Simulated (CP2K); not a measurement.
Consider trioxane at its PBE geometry (Å).

```xyz
12

C     1.2808   -0.0076    0.3878
O     0.4108    0.9094    1.0473
C    -0.7816    1.0516    0.2879
O    -1.4331   -0.2007    0.1240
C    -0.5387   -1.1072   -0.5213
O     0.6697   -1.2847    0.2179
H     2.1597   -0.1449    1.0252
H     1.5638    0.4008   -0.6057
H    -0.5414    1.4822   -0.7077
H    -1.4555    1.7046    0.8512
H    -0.2960   -0.7245   -1.5351
H    -1.0386   -2.0790   -0.5713
```

Method: CP2K XAS_TDP, all-electron GAPW, PBEh(45%), aug-cc-pVDZ, TDA, GW2X-corrected core level, no relativity.

Q: Where do the O K-edge lines lie, and how strong are they?

Leading lines: O2 536.99 eV. The leading line of an atom is its first one with 35 % of the strongest within 2.5 eV of its lowest line over the strength cut. Core ionisation energies at this level: O2 538.67 eV.

The first six lines of each atom with a strength over 0.0015:

```tsv
atom	energy (eV)	states	strength, one atom	above the computed threshold
O2 (bonded to 2 C), 3 alike	536.99	1	0.0153	
	537.63	1	0.0116	
	537.68	1	0.0019	
	537.93	1	0.0057	
	538.36	1	0.0085	
	538.45	1	0.0133
```

Lines are vertical, at one geometry, with no vibrational structure. GW2X ionisation energies and lines can be off by 1 to 2 eV either way, and a good line position may hide errors that cancel. These values hold no scalar relativity, about 0.4 eV for O 1s. Rydberg lines, and the discretised continuum above threshold, depend on the basis and the box.

Run time: 20 s on 2 threads of Arm Neoverse V2, shared host (CP2K, core-level spectrum, PBEh(45%), all-electron, C3H6O3, 12 atoms, basis aug-cc-pVDZ).

[Banner, clock and machine lines of the logs are left out without a mark of their own.]

[Logs are printed without paths, hosts, clocks, repeated set-up lines and the standing remarks that a program may print on its own settings, such as how far it seeks lower states.]

[Hosts, paths, dates, database ids (printed as entryN), source tags and the programs' standing remarks are cut or masked in the printed files.]
